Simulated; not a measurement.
# Barriers and T(E) in SiC/AlN/NbN, part 2 of 6

Aim: where the metal's Fermi level sits in the semiconductor's gap in SiC/AlN/NbN, and what the stack passes. The semiconductor is SiC zinc blende(111), undoped, with its far face capped by hydrogen, and the metal is NbN rock salt(111), with AlN zinc blende(111) between them (whole bilayers). After relaxation the nearest pair at the metal is Nb–Al at 3.14 Å, at a slant. The common net has a side of 3.111 Å, which strains the semiconductor by +0.4 %, the layer between by +0.0 % and the metal by -0.5 %, against typed lattice constants near PBE's. The first steps treat the bulk crystals alone.

PBE DFT, plane waves, PAW files (the session's first sound run).

So far: Set-up; Layer spacing of the electrode, electrode SiC zinc blende(111).

### Step 3. Layer spacing of the electrode, electrode NbN rock salt(111)

System of this step: NbN. It takes space group R-3m (No. 166, trigonal). The conventional cell has a = 3.111 Å, b = 3.111 Å, c = 7.680 Å, α = 90.00°, β = 90.00°, γ = 120.00°. Nb has 6 N at 2.21 Å nearest. N has 6 Nb at 2.21 Å nearest. Farther neighbours and most contacts between anions are not listed.

The electrode is held to the junction's net and relaxed along the normal; its spacing is used for the ideal lead layers.

File input.yaml:

```yaml
crystal:
  lattice:
    - [3.111, 0.0, 0.0]
    - [-1.5555, 2.6942050312, 0.0]
    - [0.0, 0.0, 7.6803759552]
  atoms:
    - { symbol: Nb, position: [0.0, 0.0, 0.0] }
    - { symbol: "N", position: [0.3333333333, 0.6666666667, 0.1666666667] }
    - { symbol: Nb, position: [0.6666666667, 0.3333333333, 0.3333333333] }
    - { symbol: "N", position: [0.0, 0.0, 0.5] }
    - { symbol: Nb, position: [0.3333333333, 0.6666666667, 0.6666666667] }
    - { symbol: "N", position: [0.6666666667, 0.3333333333, 0.8333333333] }
kpoints:
  mp_grid: { grid: [12, 12, 4] }
scf:
  occupations: { method: fermi_dirac, width: 0.1 }
  max_iter: 150
hamiltonian:
  xc: pbe
relax:
  f_tol: 0.01
  max_steps: 40
  cell: { fix: [a, b, angles] }
```

The run is started by

```bash
$ dft run input.yaml --threads 4 --pin off --max-ram 16384MiB --backend cpu --events-out ev --progress --plain --runs-dir out
```

Numbers of over 12 decimals in the logs are rounded to 6 here.

The program printed:

```text
[...]
Crystal: 6 atoms, lattice volume = 64.374 Å³
Basis set: ecut = 420 eV, 1249 PW (Γ), exchange–correlation on 48×48×108 points (8 copies of the dense FFT grid, shifted against one another)
Bands: 33, of which v1, the nominal top of the filled ones, is band 27 counted from 1 (26 counted from 0)
Symmetry: 36 space group operations
[...]
k-points: 69 of 576
[...]
SCF iter   1: F=—  HF=-14814.674359 eV  |F-HF|=—  |Δ(HF+E_count)|=         —  Δρ=1.95e-3  dr2=9.24e-4  ethr=1.77e-3  ⟨swp⟩=5.3  Hψ=20040  notcnv=0  defer=14
automatic band count: the SCF goes on with 39 bands, as 33 were too few: the levels above may hold too much charge
[...]
SCF iter   2: F=—  HF=-14814.673976 eV  |F-HF|=—  |Δ(HF+E_count)|=   3.82e-4  Δρ=1.23e-3  dr2=4.94e-4  ethr=1.71e-6  ⟨swp⟩=2.0  Hψ=4658  notcnv=0  defer=13
[...]
SCF iter   6: F=-14814.674264 eV  HF=-14814.674264 eV  |F-HF|=6.22e-10  |Δ(HF+E_count)|=   2.73e-8  Δρ=2.27e-6  dr2=1.70e-9  ethr=1.85e-10  ⟨swp⟩=4.0  Hψ=7249  notcnv=0
SCF 1 converged in 6 iterations: F = -14814.674264 eV  dr2 = 1.70e-9
[...]
relax step   1: F+E_penalty+E_count = -14814.67426373 eV  Δ(F+E_penalty+E_count) = +0.000e0 eV  max|allowed force component| = 1.335e-26 eV/Å  Δτ_max = 0.0000 Å  P = +2.313 GPa  Ω = 64.374 Å³  fix = [a, b, alpha, beta, gamma]  reactions: a +2.951, b +2.951 GPa  (6 SCF iters, dr2 threshold 1.00e-7 eV, accepted)
Crystal: 6 atoms, lattice volume = 64.585 Å³
Bands: 39, of which v1, the nominal top of the filled ones, is band 27 counted from 1 (26 counted from 0)
[...]
SCF iter   6: F=-14814.674144 eV  HF=-14814.674144 eV  |F-HF|=2.73e-11  |Δ(HF+E_count)|=  1.58e-10  Δρ=4.21e-7  dr2=8.08e-11  ethr=5.24e-12  ⟨swp⟩=1.0  Hψ=7301  notcnv=0
SCF 2 converged in 6 iterations: F = -14814.674144 eV  dr2 = 8.08e-11
relax step   2: F+E_penalty+E_count = -14814.67414420 eV  Δ(F+E_penalty+E_count) = +1.195e-4 eV  max|allowed force component| = 2.646e-27 eV/Å  Δτ_max = 0.0000 Å  P = +1.277 GPa  Ω = 64.585 Å³  energy of the carried Pulay correction = -5.554e-4 eV  fix = [a, b, alpha, beta, gamma]  reactions: a +2.102, b +2.102 GPa  (6 SCF iters, dr2 threshold 6.00e-7 eV, accepted)
Crystal: 6 atoms, lattice volume = 64.530 Å³
[...]
SCF iter   6: F=-14814.674355 eV  HF=-14814.674355 eV  |F-HF|=9.09e-12  |Δ(HF+E_count)|=  9.09e-12  Δρ=1.15e-7  dr2=5.63e-12  ethr=1.00e-12  ⟨swp⟩=1.0  Hψ=5664  notcnv=0
SCF 3 converged in 6 iterations: F = -14814.674355 eV  dr2 = 5.63e-12
relax step   3: F+E_penalty+E_count = -14814.67435546 eV  Δ(F+E_penalty+E_count) = -2.113e-4 eV  max|allowed force component| = 7.251e-27 eV/Å  Δτ_max = 0.0000 Å  P = +1.548 GPa  Ω = 64.530 Å³  energy of the carried Pulay correction = -4.093e-4 eV  fix = [a, b, alpha, beta, gamma]  reactions: a +2.324, b +2.324 GPa  (6 SCF iters, dr2 threshold 3.45e-7 eV, accepted)
[...]
SCF iter   8: F=-14814.674735 eV  HF=-14814.674735 eV  |F-HF|=7.28e-12  |Δ(HF+E_count)|=  3.64e-12  Δρ=4.18e-10  dr2=3.07e-17  ethr=1.00e-12  ⟨swp⟩=1.3  Hψ=5680  notcnv=0
SCF 4 converged in 8 iterations: F = -14814.674735 eV  dr2 = 3.07e-17
relax step   4: F+E_penalty+E_count = -14814.67473476 eV  Δ(F+E_penalty+E_count) = -3.793e-4 eV  max|allowed force component| = 7.783e-28 eV/Å  Δτ_max = 0.0000 Å  P = +1.558 GPa  Ω = 64.530 Å³  fix = [a, b, alpha, beta, gamma]  reactions: a +2.330, b +2.330 GPa  stress off target by 1.50e-2 GPa on what of the cell is left free  SCF on the basis re-selected at this cell (its energy is not comparable with the rows above)  (8 SCF iters)
[...]
SCF converged after 8 iterations
Free energy (F): -14814.674735 eV
[...]
Internal energy: -14814.577117 eV  (E = F + TS)
E sigma→0 (E₀):  -14814.625926 eV
Entropy (-TS):   -0.097618 eV (-16.270 meV/atom)
Fermi energy:    20.254493 eV
[...]
--- Stress (GPa, compression-positive) ---
        2.329578       0.000000      -0.000000
       -0.000000       2.329578      -0.000000
       -0.000000      -0.000000       0.015034
  P = ⅓ Tr σ = 1.5581 GPa (15.581 kbar)
--- Relaxed structure (3 steps of the walk, 3 accepted, 1 SCFs on fresh bases) ---
[...]
cell:  # Å, volume = 64.5298 Å³
    - [3.111000, 0, 0]
    - [-1.555500, 2.694205, 0]
    - [0, 0, 7.698922]
  atoms:
    - { symbol: Nb, position: [0, 0, 0] }
    - { symbol: N, position: [0.333333, 0.666667, 0.166667] }
    - { symbol: Nb, position: [0.666667, 0.333333, 0.333333] }
    - { symbol: N, position: [0, 0, 0.500000] }
    - { symbol: Nb, position: [0.333333, 0.666667, 0.666667] }
    - { symbol: N, position: [0.666667, 0.333333, 0.833333] }
```

It took 6.1 s on 4 threads of Arm Neoverse V2, shared host; peak memory 0.46 GiB; 23 s of CPU time.

Step by step:

| step | energy less that of the first step (eV) | largest force component (eV/Å) | pressure (GPa) | volume (Å³) |
| --- | --- | --- | --- | --- |
| 1 | 0.0000 | 0.0000 | 2.31 | 64.37 |
| 2 | 0.0001 | 0.0000 | 1.28 | 64.59 |
| 3 | -0.0001 | 0.0000 | 1.55 | 64.53 |
| 4* | -0.0005 | 0.0000 | 1.56 | 64.53 |

Relaxation steps marked * repeat the geometry before them on a plane-wave basis chosen anew for their cell, so energy and pressure can jump there.

Forces are held to the 36 operations that the run works with; a distortion that breaks them can't arise in this run.

| conventional cell, symmetrised | before | after | change |
| --- | --- | --- | --- |
| a (Å) | 3.111 | 3.111 | +0.0 % |
| b (Å) | 3.111 | 3.111 | +0.0 % |
| c (Å) | 7.680 | 7.699 | +0.2 % |
| volume (Å³/atom) | 10.73 | 10.75 | +0.2 % |

Final coordinates:

```xyz
6
Lattice="3.1110 0.0000 0.0000 -1.5555 2.6942 0.0000 0.0000 0.0000 7.6989" Properties=species:S:1:pos:R:3 pbc="T T T"
Nb    0.0000    0.0000    0.0000
N     0.0000    1.7961    1.2832
Nb    1.5555    0.8981    2.5663
N     0.0000    0.0000    3.8495
Nb    0.0000    1.7961    5.1326
N     1.5555    0.8981    6.4158
```

This step gave:

| Item | Value |
| --- | --- |
| free energy | -14814.6747 eV |
| Fermi energy | 20.25 eV |
| pressure | 1.558 GPa |

### Step 4. Relaxing the interfaces

System of this step: SiC/AlN/NbN. The cell holds 18 atoms: 3 C, 3 Si, 5 N, 3 Al, 3 Nb and 1 H. Its edges and angles: a = 3.111 Å, b = 3.111 Å, c = 36.655 Å, α = 90.0°, β = 90.0°, γ = 120.0°. Vacuum lies along c.

The bonds at the contact set its dipole, and with it the barrier heights, so the interface is relaxed first in a short slab. The dipole correction removes the field between the unlike outer faces.

File input.yaml:

```yaml
crystal:
  lattice:
    - [3.111, 0.0, 0.0]
    - [-1.5555, 2.6942050312, 0.0]
    - [0.0, 0.0, 36.6551291006]
  atoms:
    - { symbol: C, position: [0.0, 0.0, 0.2182504931] }
    - { symbol: Si, position: [0.33333333, 0.66666667, 0.2354436224] }
    - { symbol: C, position: [0.33333333, 0.66666667, 0.2870230104] }
    - { symbol: Si, position: [0.66666667, 0.33333333, 0.3042161397] }
    - { symbol: C, position: [0.66666667, 0.33333333, 0.3557955277] }
    - { symbol: Si, position: [0.0, 0.0, 0.372988657] }
    - { symbol: "N", position: [0.0, 0.0, 0.4240047098] }
    - { symbol: Al, position: [0.33333333, 0.66666667, 0.4413317215] }
    - { symbol: "N", position: [0.33333333, 0.66666667, 0.4933127567] }
    - { symbol: Al, position: [0.66666667, 0.33333333, 0.5106397685] }
    - { symbol: "N", position: [0.66666667, 0.33333333, 0.5626208037] }
    - { symbol: Al, position: [0.0, 0.0, 0.5799478154] }
    - { symbol: Nb, position: [0.33333333, 0.66666667, 0.6420623537] }
    - { symbol: "N", position: [0.66666667, 0.33333333, 0.676984142] }
    - { symbol: Nb, position: [0.0, 0.0, 0.7119059303] }
    - { symbol: "N", position: [0.33333333, 0.66666667, 0.7468277186] }
    - { symbol: Nb, position: [0.66666667, 0.33333333, 0.7817495069] }
    - { symbol: H, position: [0.0, 0.0, 0.1882410503] }
kpoints:
  mp_grid: { grid: [8, 8, 1] }
scf:
  occupations: { method: fermi_dirac, width: 0.1 }
  max_iter: 150
hamiltonian:
  xc: pbe
efield:
  axis: 3
  dipole_correction: true
relax:
  f_tol: 0.04
  max_steps: 60
output:
  forces: true
```

The program printed:

```text
[...]
Crystal: 18 atoms, lattice volume = 307.231 Å³
Basis set: ecut = 420 eV, 5967 PW (Γ), exchange–correlation on 48×48×500 points (8 copies of the dense FFT grid, shifted against one another)
Bands: 67, of which v1, the nominal top of the filled ones, is band 49 counted from 1 (48 counted from 0)
Symmetry: 6 space group operations
[...]
k-points: 10 of 64 (time reversal used)
[...]
SCF iter   1: F=—  HF=-19876.484562 eV  |F-HF|=—  |Δ(HF+E_count)|=         —  Δρ=7.06e-3  dr2=5.05e0  ethr=1.77e-3  p=-0.081 e·Å  D=-4.80e-2 V/Å  ΔV_dip=1.76 eV  dr2_dipole=3.27e0  V_vac-E_F(+/−)=4.81/3.05 eV  ⟨swp⟩=9.9  Hψ=3729  notcnv=0  defer=7
efield: sawtooth ramp at fractional position 0.9350 (placed from the atoms, in the widest stretch of the axis that holds none; the zero of the levels goes with the place), width 0.1000; the density the first Hamiltonian is built on has a dipole p = -0.081 e·Å; the dipole correction subtracts the counter field D = -4.80e-2 V/Å, which shifts the + side's vacuum level by +1.76 eV against the − side's; the planar-averaged density in the ramp window peaks in size at 2.1e-4 e/Å³
[...]
SCF iter   2: F=—  HF=-19895.575033 eV  |F-HF|=—  |Δ(HF+E_count)|=    1.91e1  Δρ=8.37e-2  dr2=3.50e3  ethr=1.77e-3  p=-0.337 e·Å  D=-1.98e-1 V/Å  ΔV_dip=7.27 eV  dr2_dipole=3.58e3  V_vac-E_F(+/−)=6.74/-0.53 eV  ⟨swp⟩=9.6  Hψ=2234  notcnv=0  defer=33  recentre
[...]
SCF iter  14: F=-19876.243424 eV  HF=-19876.243425 eV  |F-HF|=6.61e-7  |Δ(HF+E_count)|=   1.10e-5  Δρ=7.98e-6  dr2=7.65e-7  ethr=4.08e-8  p=-0.116 e·Å  D=-6.85e-2 V/Å  ΔV_dip=2.51 eV  dr2_dipole=1.81e-7  V_vac-E_F(+/−)=4.76/2.25 eV  ⟨swp⟩=4.0  Hψ=2386  notcnv=0
WARN: efield: at this solve's end the planar-averaged density reaches 4.26e-5 e/Å³ inside the ramp window [0.9077, 0.0623] (bound 1e-5 e/Å³); the window's nearer edge stands 4.62 Å from this solve's nearest atom along the axis. Its work functions, free energy, forces, stress, dipole, levels and responses can be off, and this figure does not tell by how much. A short vacuum, a low `basis.ecutwfc` or `basis.ecutrho_ratio` and negative occupations (`scf.occupations.method`) can put density there. See the manual's quickstart, § The vacuum guard
SCF 1 converged in 14 iterations: F = -19876.243424 eV  dr2 = 7.65e-7
[...]
relax step   1: F+E_penalty+E_count = -19876.24342444 eV  Δ(F+E_penalty+E_count) = +0.000e0 eV  max|allowed force component| = 2.653e0 eV/Å  Δτ_max = 0.0000 Å  (14 SCF iters, dr2 threshold 4.00e-5 eV, accepted)
[...]
SCF iter   1: F=—  HF=-19876.795066 eV  |F-HF|=—  |Δ(HF+E_count)|=         —  Δρ=1.06e-2  dr2=1.88e0  ethr=1.96e-3  p=-0.116 e·Å  D=-6.85e-2 V/Å  ΔV_dip=2.51 eV  dr2_dipole=2.50e-1  V_vac-E_F(+/−)=4.85/2.34 eV  ⟨swp⟩=1.0  Hψ=2669  notcnv=0  defer=21
efield: sawtooth ramp at fractional position 0.9350 (handed on by an earlier solve), width 0.1000; the density the first Hamiltonian is built on has a dipole p = -0.116 e·Å; the dipole correction subtracts the counter field D = -6.85e-2 V/Å, which shifts the + side's vacuum level by +2.51 eV against the − side's; the planar-averaged density in the ramp window peaks in size at 3.4e-5 e/Å³
[...]
SCF iter   2: F=—  HF=-19876.697388 eV  |F-HF|=—  |Δ(HF+E_count)|=   9.77e-2  Δρ=5.05e-3  dr2=2.14e-1  ethr=1.92e-3  p=-0.150 e·Å  D=-8.84e-2 V/Å  ΔV_dip=3.24 eV  dr2_dipole=8.53e-3  V_vac-E_F(+/−)=4.74/1.50 eV  ⟨swp⟩=3.2  Hψ=1337  notcnv=0  defer=23
[...]
SCF iter   7: F=-19876.659360 eV  HF=-19876.659395 eV  |F-HF|=3.53e-5  |Δ(HF+E_count)|=   5.60e-6  Δρ=7.12e-5  dr2=4.62e-5  ethr=1.02e-7  p=-0.123 e·Å  D=-7.26e-2 V/Å  ΔV_dip=2.66 eV  dr2_dipole=4.86e-7  V_vac-E_F(+/−)=4.73/2.07 eV  ⟨swp⟩=3.4  Hψ=2536  notcnv=0
[...]
SCF 2 converged in 7 iterations: F = -19876.659360 eV  dr2 = 4.62e-5
relax step   2: F+E_penalty+E_count = -19876.65935997 eV  Δ(F+E_penalty+E_count) = -4.159e-1 eV  max|allowed force component| = 9.877e-1 eV/Å  Δτ_max = 0.1946 Å  (7 SCF iters, dr2 threshold 1.00e-4 eV, accepted)
[...]
SCF iter   7: F=-19876.768345 eV  HF=-19876.768358 eV  |F-HF|=1.21e-5  |Δ(HF+E_count)|=   6.15e-6  Δρ=5.78e-5  dr2=1.73e-5  ethr=6.22e-8  p=-0.126 e·Å  D=-7.45e-2 V/Å  ΔV_dip=2.73 eV  dr2_dipole=1.28e-6  V_vac-E_F(+/−)=4.74/2.01 eV  ⟨swp⟩=5.0  Hψ=2297  notcnv=0
[...]
SCF 3 converged in 7 iterations: F = -19876.768345 eV  dr2 = 1.73e-5
relax step   3: F+E_penalty+E_count = -19876.76834539 eV  Δ(F+E_penalty+E_count) = -1.090e-1 eV  max|allowed force component| = 5.726e-1 eV/Å  Δτ_max = 0.1837 Å  (7 SCF iters, dr2 threshold 6.10e-5 eV, accepted)
[...]
relax step   4: F+E_penalty+E_count = -19876.75988097 eV  Δ(F+E_penalty+E_count) = +8.464e-3 eV  max|allowed force component| = 1.053e0 eV/Å  Δτ_max = 0.0524 Å  (7 SCF iters, dr2 threshold 4.54e-5 eV, rejected (line search))
[...]
relax step   5: F+E_penalty+E_count = -19876.79186434 eV  Δ(F+E_penalty+E_count) = -2.352e-2 eV  max|allowed force component| = 1.699e-1 eV/Å  Δτ_max = 0.0255 Å  (10 SCF iters, accepted)
[...]
relax step   6: F+E_penalty+E_count = -19876.79349965 eV  Δ(F+E_penalty+E_count) = -1.635e-3 eV  max|allowed force component| = 5.309e-2 eV/Å  Δτ_max = 0.0131 Å  (6 SCF iters, dr2 threshold 2.54e-6 eV, accepted)
SCF iter   1: F=—  HF=-19876.794091 eV  |F-HF|=—  |Δ(HF+E_count)|=         —  Δρ=1.81e-4  dr2=9.47e-4  ethr=1.92e-6  p=-0.125 e·Å  D=-7.34e-2 V/Å  ΔV_dip=2.69 eV  dr2_dipole=4.38e-5  V_vac-E_F(+/−)=4.74/2.05 eV  ⟨swp⟩=2.1  Hψ=1230  notcnv=0  defer=26
[...]
SCF iter   7: F=-19876.793580 eV  HF=-19876.793580 eV  |F-HF|=2.37e-9  |Δ(HF+E_count)|=   1.72e-9  Δρ=1.62e-6  dr2=2.27e-8  ethr=1.02e-10  p=-0.125 e·Å  D=-7.34e-2 V/Å  ΔV_dip=2.69 eV  dr2_dipole=3.96e-10  V_vac-E_F(+/−)=4.74/2.05 eV  ⟨swp⟩=5.0  Hψ=2235  notcnv=0
[...]
SCF 7 converged in 7 iterations: F = -19876.793580 eV  dr2 = 2.27e-8
relax step   7: F+E_penalty+E_count = -19876.79358049 eV  Δ(F+E_penalty+E_count) = -8.085e-5 eV  max|allowed force component| = 9.647e-3 eV/Å  Δτ_max = 0.0022 Å  (7 SCF iters, accepted)
SCF converged after 7 iterations
Free energy (F): -19876.793580 eV
[...]
Internal energy: -19876.659678 eV  (E = F + TS)
E sigma→0 (E₀):  -19876.726629 eV
Entropy (-TS):   -0.133902 eV (-7.439 meV/atom)
Fermi energy:    7.017774 eV
Dipole field:    D = -0.073426 V/Å  (p = -0.124667 e·Å, saw-weighted, corrected)
Work function:   Φ+ = 4.7381 eV   Φ− = 2.0476 eV
Levels:          The Fermi level and band energies are counted from a zero that moves with the ramp; work functions are not
Vacuum region:   at the solve's end the planar-averaged density reaches 5.88e-5 e/Å³ inside the ramp window [0.9077, 0.0623] (bound 1e-5 e/Å³)
[...]
--- Forces (eV/Å), atoms counted from 1 ---
  atom   1  C     -0.00000000    -0.00000000     0.00018151
  atom   2  Si     0.00000000     0.00000000    -0.00070350
  atom   3  C      0.00000000    -0.00000000     0.00191029
  atom   4  Si     0.00000000     0.00000000    -0.00233508
  atom   5  C      0.00000000    -0.00000000    -0.00250547
  atom   6  Si     0.00000000     0.00000000     0.00676748
  atom   7  N      0.00000000    -0.00000000    -0.00626200
  atom   8  Al     0.00000000     0.00000000     0.00763882
  atom   9  N     -0.00000000    -0.00000000    -0.00342469
  atom  10  Al     0.00000000     0.00000000    -0.00079149
  atom  11  N      0.00000000    -0.00000000     0.00745932
  atom  12  Al    -0.00000000     0.00000000    -0.00964045
  atom  13  Nb     0.00000000    -0.00000000     0.00127594
  atom  14  N      0.00000000     0.00000000     0.00062165
  atom  15  Nb     0.00000000     0.00000000    -0.00077645
  atom  16  N      0.00000000    -0.00000000     0.00046506
  atom  17  Nb     0.00000000     0.00000000     0.00005577
  atom  18  H      0.00000000     0.00000000     0.00017712
  max |Σ_I F_I| component: 1.14e-4 eV/Å
--- Relaxed structure (7 steps of the walk, 6 accepted, 0 SCFs on fresh bases) ---
  F+E_penalty+E_count = -19876.79358049 eV   max|allowed force component| = 9.647e-3 eV/Å
  atoms:
    - { symbol: C, position: [-1.05511132134884e-18, 0, 0.217552] }
    - { symbol: Si, position: [0.333333, 0.666667, 0.233687] }
    - { symbol: C, position: [0.333333, 0.666667, 0.285477] }
    - { symbol: Si, position: [0.666667, 0.333333, 0.302383] }
    - { symbol: C, position: [0.666667, 0.333333, 0.354454] }
    - { symbol: Si, position: [-3.2943576423489596e-18, 0, 0.370808] }
    - { symbol: N, position: [-6.349953806596809e-18, 0, 0.419801] }
    - { symbol: Al, position: [0.333333, 0.666667, 0.438983] }
    - { symbol: N, position: [0.333333, 0.666667, 0.489453] }
    - { symbol: Al, position: [0.666667, 0.333333, 0.508683] }
    - { symbol: N, position: [0.666667, 0.333333, 0.559301] }
    - { symbol: Al, position: [-2.2504454168650534e-19, 0, 0.579799] }
    - { symbol: Nb, position: [0.333333, 0.666667, 0.650173] }
    - { symbol: N, position: [0.666667, 0.333333, 0.681702] }
    - { symbol: Nb, position: [6.353795917963509e-18, 0, 0.716112] }
    - { symbol: N, position: [0.333333, 0.666667, 0.752296] }
    - { symbol: Nb, position: [0.666667, 0.333333, 0.785313] }
    - { symbol: H, position: [-1.3163303417200647e-18, 0, 0.187370] }
```

Run time: 30 s. Hardware: 4 threads; peak memory 0.84 GiB.

Relaxation path:

| step | energy less that of the first step (eV) | largest force component (eV/Å) |
| --- | --- | --- |
| 1 | 0.0000 | 2.6531 |
| 2 | -0.4159 | 0.9877 |
| 3 | -0.5249 | 0.5726 |
| 4 | -0.5165 | 1.0535 |
| 5 | -0.5484 | 0.1699 |
| 6 | -0.5501 | 0.0531 |
| 7 | -0.5502 | 0.0096 |

Relaxation step 4 was tried and not accepted.

The run keeps the 6 symmetry operations that it works with, so distortions that break them were not tested.

The atoms that moved most (Å):

```
atom     dx     dy      dz  length
Nb13  0.000  0.000   0.297   0.297
 N16  0.000  0.000   0.200   0.200
 N14  0.000  0.000   0.173   0.173
Nb15  0.000  0.000   0.154   0.154
  N7  0.000  0.000  -0.154   0.154
  N9  0.000  0.000  -0.141   0.141
Nb17  0.000  0.000   0.131   0.131
 N11  0.000  0.000  -0.122   0.122
```

This step gave:

| Item | Value |
| --- | --- |
| free energy | -19876.7936 eV |
| Fermi energy | 7.018 eV |

The largest force component on a free atom ends at 0.0096 eV/Å. At one or more of this run's solves the program warned of density in the dipole ramp over its bound, where dipole, forces and levels can be off.

(Part 2 of 6 ends here.)

[Logs are printed without paths, hosts, clocks, repeated set-up lines and the standing remarks that a program may print on its own settings, such as how far it seeks lower states.]

[Hosts, paths, dates, database ids (printed as entryN), source tags and the programs' standing remarks are cut or masked in the printed files.]
